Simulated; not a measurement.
# 2H-WSSe bilayer (2H stacking) in a perpendicular field

Wanted: the out-of-plane response of the 2H-WSSe bilayer (2H stacking). A positive field points along +c.

Main program and level: unnamed code; plane-wave DFT, PBE-D3(BJ), built-in PAW.

## 1. Set-up

The cell holds 6 atoms: 2 Se, 2 W and 2 S. Cell: a = 3.250 Å, b = 3.250 Å, c = 51.560 Å, α = 90.0°, β = 90.0°, γ = 120.0°. Regions: layer 1: 2H-WSSe, 3 atoms (1 Se, 1 W and 1 S); layer 2: 2H-WSSe, 3 atoms (1 Se, 1 W and 1 S). Vacuum lies along c.

## 2. Relaxing the slab

The starting cell is a guess, so the in-plane lattice and the atoms are relaxed first, with the slab cut off from its images along the normal.

Contents of input.yaml:

```yaml
crystal:
  lattice:
    - [3.25, 0.0, 0.0]
    - [-1.625, 2.8145825623, 0.0]
    - [0.0, 0.0, 51.5596256159]
  atoms:
    - { symbol: Se, position: [0.3333333333, 0.6666666667, 0.400507175] }
    - { symbol: W, position: [0.0, 0.0, 0.4375656275] }
    - { symbol: S, position: [0.3333333333, 0.6666666667, 0.4704225936] }
    - { symbol: Se, position: [0.0, 0.0, 0.5295774064] }
    - { symbol: W, position: [0.3333333333, 0.6666666667, 0.5666358588] }
    - { symbol: S, position: [0.0, 0.0, 0.599492825] }
  periodic: [true, true, false]
kpoints:
  mp_grid: { grid: [12, 12, 1] }
hamiltonian:
  xc: pbe
  dispersion: d3bj
scf:
  occupations: { method: fermi_dirac, width: 0.05 }
  convergence: { dr2_threshold: 1.0e-09 }
relax:
  f_tol: 0.004
  max_steps: 90
  cell: {}
output:
  write_potential: true
  write_density: true
  volumetric_format: npy
```

Command:

```bash
$ dft run input.yaml --threads 2 --pin off --max-ram 3072MiB --backend cpu --events-out ev --progress --plain --runs-dir out
```

Numbers of over 12 decimals in the logs are rounded to 6 here.

Output:

```text
Warning: relax.cell: scf.convergence.dr2_threshold = 1e-9 eV is looser than the 1.46180155347e-10 eV advised for a relaxation that steers and ends on the stress (1e-10 eV for each atom of the cell: 6, times the square of relax.cell.stress_2d_tol = 0.05 N/m over 20.3 Å (the atoms' height at the walk's start and 5 Å past either face), 2.468e-2 GPa, over a crystal's default 0.05). What an SCF threshold leaves in a stress goes as its square root, and in the free energy as the threshold itself, and one threshold admits the most on a small cell: [figures from the program's tests cut] Set scf.convergence.dr2_threshold to 1.46180155347e-10 eV or tighter. [rest of the remark cut]
Engine: dft, aarch64-unknown-linux-gnu
Pseudopotentials: kind: paw
Pseudopotential: Se, paw, valence charge 16, recommended cutoff 420 eV (normal), Se.paw
Pseudopotential: W, paw, valence charge 14, recommended cutoff 420 eV (normal), W.paw
Pseudopotential: S, paw, valence charge 6, recommended cutoff 420 eV (normal), S.paw
Functional definition: PBE
  parameter kappa = 0.804
  parameter beta = 0.066725
  exchange = pbe_x(kappa = kappa, mu = beta*pi^2/3)
  correlation = pbe_c(beta = beta)
Crystal: 6 atoms, lattice volume = 471.636 Å³
Basis set: ecut = 420 eV, 9425 PW (Γ), exchange–correlation on 48×48×720 points (8 copies of the dense FFT grid, shifted against one another)
Bands: 44, of which v1, the nominal top of the filled ones, is band 36 counted from 1 (35 counted from 0)
Symmetry: 6 space group operations
Space group: P3m1 (ITA 156), of the structure as read, at distance tolerance 7.8e-5 Å
k-points: 19 of 144 (time reversal used)
Non-local potential: Se, projectors of the file, l = 0: 2, l = 1: 2, l = 2: 3, l = 3: 1
Non-local potential: W, projectors of the file, l = 0: 3, l = 1: 2, l = 2: 2, l = 3: 1
Non-local potential: S, projectors of the file, l = 0: 2, l = 1: 2, l = 2: 2
PAW form: soft (Blöchl's): semilocal exchange-correlation on the pseudo side does not see the compensation charge
PAW one-centre angular grid: Se, 590 points (default); XC on 64 Gauss nodes
PAW one-centre angular grid: W, 590 points (default); XC on 64 Gauss nodes
PAW one-centre angular grid: S, 110 points (default); XC on 64 Gauss nodes
Initial density: superposition of atomic densities (neutral atoms: chi_scale 0, normalization atom), corrected by the library's trained network
Initial wavefunctions: pseudopotential atomic-orbital guess
Functional: x = pbe(κ = 0.804, μ = 0.219515), c = pbe(β = 0.066725)
SCF iter   1: F=—  HF=-33517.205468 eV  |F-HF|=—  |Δ(HF+E_count)|=         —  Δρ=3.16e-3  dr2=2.25e-1  ethr=1.77e-3  ⟨swp⟩=14.3  Hψ=4898  notcnv=0
preconditioner: auto → Resta (q_TF=auto, 1.995 Å⁻¹)  ε∞=2.7  [insulator: Δε(μ)=0.790 eV  Ē_g=7.770 eV  σ=0.050 eV  W_gap=1.00  n_scr=32 (ndim 8)  ℏωp=10.3 eV  f_vac=0.729  D(μ)=0.00/eV (n_scr^D=0)  ε∞_Penn≈2.7  vacuum switching on, ρ_ref=4.4e-3 e/Å³]
SCF iter   2: F=—  HF=-33517.243102 eV  |F-HF|=—  |Δ(HF+E_count)|=   3.76e-2  Δρ=3.65e-3  dr2=6.99e-1  ethr=3.12e-4  ⟨swp⟩=4.1  Hψ=1658  notcnv=0  defer=44  recentre
SCF iter   3: F=—  HF=-33517.195398 eV  |F-HF|=—  |Δ(HF+E_count)|=   4.77e-2  Δρ=1.82e-3  dr2=2.94e-2  ethr=3.12e-4  ⟨swp⟩=3.5  Hψ=1492  notcnv=0  defer=38
SCF iter   4: F=—  HF=-33517.199381 eV  |F-HF|=—  |Δ(HF+E_count)|=   3.98e-3  Δρ=6.90e-4  dr2=9.62e-3  ethr=4.08e-5  ⟨swp⟩=3.1  Hψ=1525  notcnv=0  defer=29
SCF iter   5: F=—  HF=-33517.198881 eV  |F-HF|=—  |Δ(HF+E_count)|=   5.00e-4  Δρ=2.48e-4  dr2=1.38e-3  ethr=1.34e-5  ⟨swp⟩=2.7  Hψ=1140  notcnv=0  defer=29
SCF iter   6: F=—  HF=-33517.198864 eV  |F-HF|=—  |Δ(HF+E_count)|=   1.76e-5  Δρ=1.59e-4  dr2=1.82e-4  ethr=1.92e-6  ⟨swp⟩=2.9  Hψ=1234  notcnv=0  defer=29
SCF iter   7: F=—  HF=-33517.198883 eV  |F-HF|=—  |Δ(HF+E_count)|=   1.88e-5  Δρ=8.49e-5  dr2=1.01e-4  ethr=2.52e-7  ⟨swp⟩=2.9  Hψ=1648  notcnv=0  defer=29
SCF iter   8: F=—  HF=-33517.198881 eV  |F-HF|=—  |Δ(HF+E_count)|=   1.46e-6  Δρ=3.31e-5  dr2=9.73e-6  ethr=1.40e-7  ⟨swp⟩=2.5  Hψ=1122  notcnv=0  defer=29
SCF iter   9: F=—  HF=-33517.198856 eV  |F-HF|=—  |Δ(HF+E_count)|=   2.49e-5  Δρ=1.96e-5  dr2=6.45e-6  ethr=1.35e-8  ⟨swp⟩=3.6  Hψ=1680  notcnv=0  defer=29
SCF iter  10: F=—  HF=-33517.198730 eV  |F-HF|=—  |Δ(HF+E_count)|=   1.27e-4  Δρ=6.28e-6  dr2=8.74e-7  ethr=8.95e-9  ⟨swp⟩=2.6  Hψ=1185  notcnv=0  defer=29
SCF iter  11: F=—  HF=-33517.198730 eV  |F-HF|=—  |Δ(HF+E_count)|=   2.17e-8  Δρ=2.65e-6  dr2=4.07e-8  ethr=1.21e-9  ⟨swp⟩=3.0  Hψ=1303  notcnv=0  defer=29
SCF iter  12: F=—  HF=-33517.198730 eV  |F-HF|=—  |Δ(HF+E_count)|=   5.50e-8  Δρ=8.27e-7  dr2=6.42e-9  ethr=5.66e-11  ⟨swp⟩=3.4  Hψ=1848  notcnv=0  defer=29
SCF iter  13: F=—  HF=-33517.198730 eV  |F-HF|=—  |Δ(HF+E_count)|=   8.41e-9  Δρ=3.63e-7  dr2=3.95e-9  ethr=8.92e-12  ⟨swp⟩=3.2  Hψ=1803  notcnv=0  defer=29
SCF iter  14: F=-33517.198730 eV  HF=-33517.198730 eV  |F-HF|=7.20e-10  |Δ(HF+E_count)|=   1.70e-9  Δρ=1.12e-7  dr2=2.27e-10  ethr=1.39e-12  ⟨swp⟩=11.6  Hψ=6937  notcnv=0
SCF 1 converged in 14 iterations: F = -33517.198730 eV  dr2 = 2.27e-10
  Residual-converged pass: ⟨swp⟩=1.2  Hψ=915  notcnv=0  max |occ|·‖R‖ = 7.0e-9 eV (tolerance 1.0e-8 eV)  dr2=2.27e-10  dr2_onsite=1.08e-11  max |Δocc| = 8.3e-14
  greatest PAW one-centre occupation: 1.000 electrons in one spin orbital (limit 2), on the Se atom at site 3 (counted from 0), in its partial waves of l = 2
relax step   1: F+E_penalty+E_count = -33517.19872989 eV  Δ(F+E_penalty+E_count) = +0.000e0 eV  max|allowed force component| = 2.706e0 eV/Å  Δτ_max = 0.0000 Å  P = -13.350 N/m  Ω = 471.636 Å³  fix = [c, alpha, beta]  reactions: c +0.000 N/m  (14 SCF iters, accepted)
Crystal: 6 atoms, lattice volume = 464.995 Å³
Basis set: ecut = 420 eV, 9233 PW (Γ), exchange–correlation on 48×48×720 points (8 copies of the dense FFT grid, shifted against one another)
Initial density: handed on by an earlier stage of this run
Initial wavefunctions: those handed on with the density
iter 1 solved again at ethr=6.86e-4 eV; its pass at ethr=3.10e-3 eV (dr2=4.94e-1 eV) is discarded
SCF iter   1: F=—  HF=-33518.298363 eV  |F-HF|=—  |Δ(HF+E_count)|=         —  Δρ=7.49e-3  dr2=5.03e-1  ethr=6.86e-4  ⟨swp⟩=2.1  Hψ=5644  notcnv=0
preconditioner: auto → Resta (q_TF=auto, 1.999 Å⁻¹)  ε∞=2.5  [insulator: Δε(μ)=1.043 eV  Ē_g=8.451 eV  σ=0.050 eV  W_gap=1.00  n_scr=32 (ndim 8)  ℏωp=10.3 eV  f_vac=0.738  D(μ)=0.00/eV (n_scr^D=0)  ε∞_Penn≈2.5  vacuum switching on, ρ_ref=5.2e-3 e/Å³]
SCF iter   2: F=—  HF=-33518.254694 eV  |F-HF|=—  |Δ(HF+E_count)|=   4.37e-2  Δρ=4.65e-3  dr2=2.72e-1  ethr=6.86e-4  ⟨swp⟩=3.8  Hψ=1666  notcnv=0
[...]
SCF iter   6: F=—  HF=-33518.271435 eV  |F-HF|=—  |Δ(HF+E_count)|=   2.73e-4  Δρ=3.05e-4  dr2=1.41e-3  ethr=1.73e-6  ⟨swp⟩=3.4  Hψ=1788  notcnv=0  defer=20
SCF iter   7: F=—  HF=-33518.271260 eV  |F-HF|=—  |Δ(HF+E_count)|=   1.76e-4  Δρ=1.90e-4  dr2=5.45e-4  ethr=1.73e-6  ⟨swp⟩=2.9  Hψ=1208  notcnv=0  defer=20
SCF iter   8: F=—  HF=-33518.271175 eV  |F-HF|=—  |Δ(HF+E_count)|=   8.49e-5  Δρ=6.63e-5  dr2=2.77e-5  ethr=7.57e-7  ⟨swp⟩=3.2  Hψ=1366  notcnv=0  defer=20
SCF iter   9: F=—  HF=-33518.271095 eV  |F-HF|=—  |Δ(HF+E_count)|=   8.04e-5  Δρ=1.15e-5  dr2=1.57e-6  ethr=3.85e-8  ⟨swp⟩=3.6  Hψ=1795  notcnv=0  defer=20
SCF iter  10: F=—  HF=-33518.270971 eV  |F-HF|=—  |Δ(HF+E_count)|=   1.24e-4  Δρ=8.25e-6  dr2=9.54e-7  ethr=2.18e-9  ⟨swp⟩=3.6  Hψ=1722  notcnv=0  defer=28
SCF iter  11: F=—  HF=-33518.270971 eV  |F-HF|=—  |Δ(HF+E_count)|=   8.67e-8  Δρ=3.52e-6  dr2=1.48e-7  ethr=1.32e-9  ⟨swp⟩=2.9  Hψ=1309  notcnv=0  defer=28
SCF iter  12: F=—  HF=-33518.270971 eV  |F-HF|=—  |Δ(HF+E_count)|=   4.06e-8  Δρ=9.12e-7  dr2=1.23e-8  ethr=2.06e-10  ⟨swp⟩=3.2  Hψ=1370  notcnv=0  defer=28
SCF iter  13: F=—  HF=-33518.270971 eV  |F-HF|=—  |Δ(HF+E_count)|=   5.90e-9  Δρ=6.43e-7  dr2=5.68e-9  ethr=1.70e-11  ⟨swp⟩=3.6  Hψ=1515  notcnv=0  defer=30
SCF iter  14: F=-33518.270971 eV  HF=-33518.270971 eV  |F-HF|=4.95e-10  |Δ(HF+E_count)|=   1.32e-9  Δρ=2.81e-7  dr2=9.20e-10  ethr=1.39e-12  ⟨swp⟩=11.5  Hψ=7042  notcnv=0
SCF 3 converged in 14 iterations: F = -33518.270971 eV  dr2 = 9.20e-10
relax step   3: F+E_penalty+E_count = -33518.27097057 eV  Δ(F+E_penalty+E_count) = -5.832e-2 eV  max|allowed force component| = 7.103e-2 eV/Å  Δτ_max = 0.1942 Å  P = +0.040 N/m  Ω = 461.477 Å³  energy of the carried Pulay correction = +3.732e-4 eV  fix = [c, alpha, beta]  reactions: c +0.000 N/m  (14 SCF iters, accepted)
[...]
relax step   4: F+E_penalty+E_count = -33518.27053310 eV  Δ(F+E_penalty+E_count) = +4.375e-4 eV  max|allowed force component| = 4.020e-2 eV/Å  Δτ_max = 0.0758 Å  P = +0.024 N/m  Ω = 462.750 Å³  energy of the carried Pulay correction = +3.260e-4 eV  fix = [c, alpha, beta]  (14 SCF iters, rejected (line search))
[...]
relax step   5: F+E_penalty+E_count = -33518.27240514 eV  Δ(F+E_penalty+E_count) = -1.435e-3 eV  max|allowed force component| = 4.859e-3 eV/Å  Δτ_max = 0.0271 Å  P = +0.044 N/m  Ω = 462.293 Å³  energy of the carried Pulay correction = +3.429e-4 eV  fix = [c, alpha, beta]  reactions: c +0.000 N/m  (12 SCF iters, accepted)
[...]
relax step   6: F+E_penalty+E_count = -33518.27246290 eV  Δ(F+E_penalty+E_count) = -5.776e-5 eV  max|allowed force component| = 2.983e-3 eV/Å  Δτ_max = 0.0090 Å  P = -0.011 N/m  Ω = 462.469 Å³  energy of the carried Pulay correction = +3.364e-4 eV  fix = [c, alpha, beta]  reactions: c -0.000 N/m  (10 SCF iters, accepted)
Initial wavefunctions: pseudopotential atomic-orbital guess (no wavefunctions were taken with the density)
iter 1 solved again at ethr=1.74e-7 eV; its pass at ethr=3.10e-3 eV (dr2=1.25e-4 eV) is discarded
SCF iter   1: F=—  HF=-33518.272228 eV  |F-HF|=—  |Δ(HF+E_count)|=         —  Δρ=1.57e-5  dr2=1.64e-7  ethr=1.74e-7  ⟨swp⟩=7.1  Hψ=9663  notcnv=0
preconditioner: auto → Resta (q_TF=auto, 2.001 Å⁻¹)  ε∞=2.5  [insulator: Δε(μ)=1.009 eV  Ē_g=8.571 eV  σ=0.050 eV  W_gap=1.00  n_scr=32 (ndim 8)  ℏωp=10.4 eV  f_vac=0.744  D(μ)=0.00/eV (n_scr^D=0)  ε∞_Penn≈2.5  vacuum switching on, ρ_ref=5.3e-3 e/Å³]
SCF iter   2: F=—  HF=-33518.272076 eV  |F-HF|=—  |Δ(HF+E_count)|=   1.52e-4  Δρ=8.05e-6  dr2=4.62e-8  ethr=2.28e-10  ⟨swp⟩=4.6  Hψ=2383  notcnv=0
SCF iter   3: F=—  HF=-33518.272076 eV  |F-HF|=—  |Δ(HF+E_count)|=   3.17e-8  Δρ=1.98e-6  dr2=5.78e-8  ethr=6.42e-11  ⟨swp⟩=3.0  Hψ=1768  notcnv=0
SCF iter   4: F=—  HF=-33518.272076 eV  |F-HF|=—  |Δ(HF+E_count)|=   5.18e-9  Δρ=8.39e-7  dr2=8.70e-9  ethr=6.42e-11  ⟨swp⟩=3.3  Hψ=1317  notcnv=0
SCF iter   5: F=-33518.272076 eV  HF=-33518.272076 eV  |F-HF|=8.73e-11  |Δ(HF+E_count)|=  2.76e-10  Δρ=3.77e-7  dr2=7.82e-10  ethr=1.39e-12  ⟨swp⟩=16.2  Hψ=7937  notcnv=0
SCF 7 converged in 5 iterations: F = -33518.272076 eV  dr2 = 7.82e-10
relax step   7: F+E_penalty+E_count = -33518.27207598 eV  Δ(F+E_penalty+E_count) = +3.869e-4 eV  max|allowed force component| = 2.931e-3 eV/Å  Δτ_max = 0.0000 Å  P = -0.006 N/m  Ω = 462.469 Å³  fix = [c, alpha, beta]  reactions: c -0.000 N/m  stress off target by 6.12e-3 N/m on what of the cell is left free  SCF on the basis re-selected at this cell (its energy is not comparable with the rows above)  (5 SCF iters)
basis re-selected at this cell: Δ(F+E_penalty+E_count) = +3.869e-4 eV, ΔP = +0.005 N/m vs the last step (what re-selecting the basis moved, of the pressure what is left beyond the Pulay correction that the steps carried, after the strain that the cell walked since its last selection, with what the two solves' SCF thresholds leave and, on support functions, any second-order correction that the steps lacked; it is no m [...]
SCF converged after 5 iterations
Free energy (F): -33518.272076 eV
Harris-Foulkes:  -33518.272076 eV  (|F-HF|=8.73e-11)
Internal energy: -33518.272074 eV  (E = F + TS)
E sigma→0 (E₀):  -33518.272075 eV
Entropy (-TS):   -0.000002 eV (-0.000 meV/atom)
Fermi energy:    -4.513477 eV
--- Per-component energies (eV) ---
  E_band       = -2284.516150
  E_kinetic    = 1356.262386
  E_local      = -478204.538671  (includes V_loc(G=0)·N_el)
  E_nonlocal   = -1132.740728
  E_hartree    = 238185.678822
  E_xc         = -938.876841
  E_vxc        = -852.059161  (∫ρ·V_xc dr)
  E_paw        = -22148.535209  (= ΣΔE_a)
  E_vpaw       = 177.207269  (= ΣTr[D̂ρ^β])
  E_aug_tail   = -0.001324  (compensation charges beyond the density's cutoff)
  E_ewald      = 229366.802019
  E_disp       = -2.322527  (pairwise vdW)
  E_smearing   = -0.000002  (= −TS)
  E_closure    = 0.000000  (closes the sum)
  Σ components = -33518.272076   (vs F -33518.272076, Δ=0.00e0)
--- Forces (eV/Å), atoms counted from 1 ---
  atom   1  Se     0.00000000    -0.00000000     0.00256440
  atom   2  W      0.00000000     0.00000000    -0.00156753
  atom   3  S     -0.00000000     0.00000000    -0.00259829
  atom   4  Se     0.00000000     0.00000000     0.00293011
  atom   5  W      0.00000000    -0.00000000     0.00120444
  atom   6  S      0.00000000     0.00000000    -0.00253926
  max |Σ_I F_I| component: 6.13e-6 eV/Å
--- 2D stress c σ (N/m, compression-positive) ---
       -0.006120       0.000000       0.000000
        0.000000      -0.006120       0.000000
        0.000000       0.000000      -0.000000
  P = ½ c Tr σ = -0.0061 N/m
--- Band table (eV; the first three rows and the last of 19) ---
  k-point 0: bands = [... 32 lower, -6.2861, -6.2861, -5.6723, -4.9819, -2.7659, -2.7659, -2.5019, -2.5019, ... 4 higher]
  k-point 1: bands = [... 32 lower, -6.4417, -6.3671, -5.6727, -5.1110, -2.9278, -2.8202, -2.7260, -2.4740, ... 4 higher]
  k-point 2: bands = [... 32 lower, -6.7112, -6.5329, -5.9617, -5.4592, -3.4941, -2.9657, -2.9566, -2.5573, ... 4 higher]
  k-point 18: bands = [... 32 lower, -7.9715, -7.4424, -5.7348, -5.0858, -3.8981, -3.2473, -2.8236, -1.9404, ... 4 higher]
  the weakly bound empty levels are not read free of the cell's end (no_gap_told)
--- Relaxed structure (6 steps of the walk, 5 accepted, 1 SCFs on fresh bases) ---
  F+E_penalty+E_count = -33518.27207598 eV   max|allowed force component| = 2.931e-3 eV/Å   (the final SCF, on the basis selected at the relaxed cell)
  cell:  # Å, volume = 462.4692 Å³
    - [3.218261, 0, 0]
    - [-1.609130, 2.787096, 0]
    - [0, 0, 51.5596256159]
  atoms:
    - { symbol: Se, position: [0.333333, 0.666667, 0.407999] }
    - { symbol: W, position: [0, -2.7755575615628914e-17, 0.441334] }
    - { symbol: S, position: [0.333333, 0.666667, 0.471235] }
    - { symbol: Se, position: [0, -2.775557561562892e-17, 0.529020] }
    - { symbol: W, position: [0.333333, 0.666667, 0.562340] }
    - { symbol: S, position: [0, -2.7755575615628914e-17, 0.592274] }
```

It took 5.6 min on 2 threads of Arm Neoverse N1, shared host; peak memory 0.82 GiB; 11 min of CPU time.

The steps of the relaxation:

```tsv
step	energy less that of the first step (eV)	largest force component (eV/Å)	volume (Å³)
1	0.0000	2.7061	471.64
2	-1.0139	0.9361	464.99
3	-1.0722	0.0710	461.48
4	-1.0718	0.0402	462.75
5	-1.0737	0.0049	462.29
6	-1.0737	0.0030	462.47
7*	-1.0733	0.0029	462.47
```

Relaxation steps marked * repeat the geometry before them on a plane-wave basis chosen anew for their cell, so energy and pressure can jump there. Relaxation step 4 was tried and not accepted.

The run keeps the 6 symmetry operations that it works with, so distortions that break them were not tested.

```tsv
cell as run	before	after	change
a (Å)	3.250	3.218	-1.0 %
b (Å)	3.250	3.218	-1.0 %
```

The atoms that moved most (Å, along periodic axes as changes of fractional coordinates times the final cell, across vacuum about the mean position):

```tsv
atom	dx	dy	dz	length
Se1	0.000	0.000	0.386	0.386
S6	0.000	0.000	-0.372	0.372
W5	0.000	0.000	-0.222	0.222
W2	0.000	0.000	0.194	0.194
S3	0.000	0.000	0.042	0.042
Se4	0.000	0.000	-0.029	0.029
```

The relaxed structure:

```xyz
6
Lattice="3.2183 0.0000 0.0000 -1.6091 2.7871 0.0000 0.0000 0.0000 51.5596" Properties=species:S:1:pos:R:3
Se    0.0000    1.8581   21.0363
W     0.0000    0.0000   22.7550
S     0.0000    1.8581   24.2967
Se    0.0000    0.0000   27.2761
W     0.0000    1.8581   28.9940
S     0.0000    0.0000   30.5374
```

The lattice constant a goes from 3.250 to 3.218 Å.

(Continued in part 2 of 2.)

[Logs are printed without paths, hosts, clocks, repeated set-up lines and the standing remarks that a program may print on its own settings, such as how far it seeks lower states.]

[Hosts, paths, dates, database ids (printed as entryN), source tags and the programs' standing remarks are cut or masked in the printed files.]

[Maps of the electrostatic potential energy from the program leave out the sawtooth potential of an applied field or a dipole correction, so their vacuum need not be flat; planar profiles and work functions include it.]
